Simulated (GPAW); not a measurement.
Consider GaAs (zinc-blende (GaAs)1-x(InAs)x, x = 0, F-43m).

```cif
data_structure
_symmetry_space_group_name_H-M 'P 1'
_symmetry_Int_Tables_number 1
_cell_length_a 7.9945
_cell_length_b 7.9945
_cell_length_c 7.9945
_cell_angle_alpha 60.000
_cell_angle_beta 60.000
_cell_angle_gamma 60.000
_cell_volume 361.30
loop_
_atom_site_label
_atom_site_type_symbol
_atom_site_fract_x
_atom_site_fract_y
_atom_site_fract_z
_atom_site_occupancy
Ga1 Ga 0.00000 0.00000 0.00000 1
As2 As 0.12500 0.12500 0.12500 1
Ga3 Ga 0.00000 0.00000 0.50000 1
As4 As 0.12500 0.12500 0.62500 1
Ga5 Ga 0.00000 0.50000 0.00000 1
As6 As 0.12500 0.62500 0.12500 1
Ga7 Ga 0.00000 0.50000 0.50000 1
As8 As 0.12500 0.62500 0.62500 1
Ga9 Ga 0.50000 0.00000 0.00000 1
As10 As 0.62500 0.12500 0.12500 1
Ga11 Ga 0.50000 0.00000 0.50000 1
As12 As 0.62500 0.12500 0.62500 1
Ga13 Ga 0.50000 0.50000 0.00000 1
As14 As 0.62500 0.62500 0.12500 1
Ga15 Ga 0.50000 0.50000 0.50000 1
As16 As 0.62500 0.62500 0.62500 1
```

Absorber: atom 2, with 4 Ga at 2.45 Å (tetrahedral). Method: GPAW, LDA, excited-electron core hole (neutral cell), 16-atom cell with 8.0 Å between holes, 4×4×4 k points, dipole transitions, Gaussian full width 2.14 eV up to 4 eV, rising linearly to 3.5 eV at 25 eV.

**Question.** Predict the near-edge structure at the As K edge.

Main maxima up to 27 eV above the zero (height): 4.6 eV (1.53), 7.6 eV (1.31), 13.2 eV (0.83), 18.6 eV (0.90) and 25.8 eV (1.04). A K edge sees empty p states on the absorber. 

The As K spectrum (energy from the bottom of the conduction band, which holds the excited electron; intensity scaled to a mean of 1 over the first 20 eV):

```tsv
E (eV)	intensity
-2.0	0.00
-1.5	0.01
-1.0	0.02
-0.5	0.07
0.0	0.18
0.5	0.40
1.0	0.69
1.5	0.99
2.0	1.18
2.5	1.23
3.0	1.24
3.5	1.30
4.0	1.42
4.5	1.52
5.0	1.50
5.5	1.39
6.0	1.28
6.5	1.26
7.0	1.29
7.5	1.31
8.0	1.29
8.5	1.24
9.0	1.18
9.5	1.10
10.0	1.01
10.5	0.91
11.0	0.83
11.5	0.80
12.0	0.80
12.5	0.81
13.0	0.83
13.5	0.83
14.0	0.81
14.5	0.78
15.0	0.75
15.5	0.72
16.0	0.71
16.5	0.73
17.0	0.78
17.5	0.83
18.0	0.88
18.5	0.90
19.0	0.90
19.5	0.88
20.0	0.86
20.5	0.86
21.0	0.87
21.5	0.88
22.0	0.89
22.5	0.88
23.0	0.87
23.5	0.87
24.0	0.90
24.5	0.94
25.0	0.99
25.5	1.03
26.0	1.03
26.5	1.00
27.0	0.92
27.5	0.83
```

The script folds with a Gaussian, whereas the core hole's own line is a Lorentzian, so the onset is too steep and the first peak too high. Lifetime broadening is put in by hand, and intensities beyond about 20 eV depend on it and on the partial waves.

Measured cost of the runs behind these results (GPAW, LDA, GaAs, 16 atoms, cutoff 400 eV), all on 4 MPI ranks of Intel Xeon 6975P-C (Granite Rapids), shared host:

| run | k-mesh | spectrum's k-mesh | empty bands | core hole | wall time |
| --- | --- | --- | --- | --- | --- |
| SCF | 4×4×4 | – | – | – | 18 s |
| core-level spectrum | 3×3×3 | 4×4×4 | 185 | XCH | 69 s |

[Banner, clock and machine lines of the logs are left out without a mark of their own.]

[Logs are printed without paths, hosts, clocks, repeated set-up lines and the standing remarks that a program may print on its own settings, such as how far it seeks lower states.]

[Hosts, paths, dates, database ids (printed as entryN), source tags and the programs' standing remarks are cut or masked in the printed files.]

[Lists of maxima count a maximum above −3 eV only where it reaches 4 % of the highest in the window and stands out from its surroundings by 2 % of it (1.5 % where it reaches 55 %); shoulders and weaker maxima are passed over, and of the rest the first, up to two pre-edge ones and the few strongest are named.]
